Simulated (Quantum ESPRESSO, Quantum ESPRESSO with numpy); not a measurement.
```json
{"subject": "Carriers in Al3Ga5N8 (alloy, x = 0.625, one random ordering in a cell of 16 atoms, cell built by hand)", "lattice_ang": [[-3.1504, 3.1504, 4.4462], [3.1504, -3.1504, 4.4462], [3.1504, 3.1504, -4.4462]], "atoms": [["Ga", 0.2502, 0.2502, 0.5003], ["Ga", 0.2502, 0.7498, 0.0], ["Al", 0.25, 0.75, 0.5], ["Al", 0.2505, 0.2505, 0.0], ["Al", 0.7495, 0.7495, 0.0], ["Ga", 0.75, 0.25, 0.5], ["Ga", 0.7498, 0.2502, 0.0], ["Ga", 0.7498, 0.7498, 0.4997], ["N", 0.3801, 0.6301, 0.75], ["N", 0.3726, 0.1276, 0.2449], ["N", 0.3699, 0.12, 0.75], ["N", 0.3699, 0.6199, 0.25], ["N", 0.8724, 0.1173, 0.2449], ["N", 0.8724, 0.6274, 0.7551], ["N", 0.88, 0.6301, 0.25], ["N", 0.8827, 0.1276, 0.7551]], "method": "DFT PBEsol, scalar-relativistic, plane waves, GBRV ultrasoft pseudopotentials", "program": "Quantum ESPRESSO 7.5 and Quantum ESPRESSO with numpy post-processing", "settings_of_one_run": "cutoff 45 Ry, 6×6×6 k-mesh, fixed occupations, SCF threshold 1.00e-11 Ry", "cost": "6 runs, 45 min in all on 4 MPI ranks of Arm Neoverse V2, shared host (the runs of this entry)", "notes": "The structure was built from a prototype and need not be the compound’s stable phase. Semilocal functionals usually give gaps that are too small, and light masses that are too light along with them. Spin–orbit coupling is left out, which can shift and split bands of the heavier elements.", "results": {"gap": "2.510 eV, direct", "valence_band_maximum": "Γ", "conduction_band_minimum": "Γ", "electron_masses_m": "0.214, 0.214, 0.241", "hole_masses_along_100_from_the_top_branch_down_m": "9.85, 0.188, 1.32", "hole_masses_along_001_from_the_top_branch_down_m": "1.08, 1.08, 0.243", "seebeck_coefficient_at_300_k_n_type_1e19_cm_minus3_x_y_z": "-129, -129, -128 µV/K", "seebeck_coefficient_at_300_k_p_type_1e19_cm_minus3_x_y_z": "460, 460, 469 µV/K"}}
```

[Launcher and loader lines and one remark on files are left out of these logs.]

[Logs are printed without paths, hosts, clocks, repeated set-up lines and the standing remarks that a program may print on its own settings, such as how far it seeks lower states.]

[Hosts, paths, dates, database ids (printed as entryN), source tags and the programs' standing remarks are cut or masked in the printed files.]
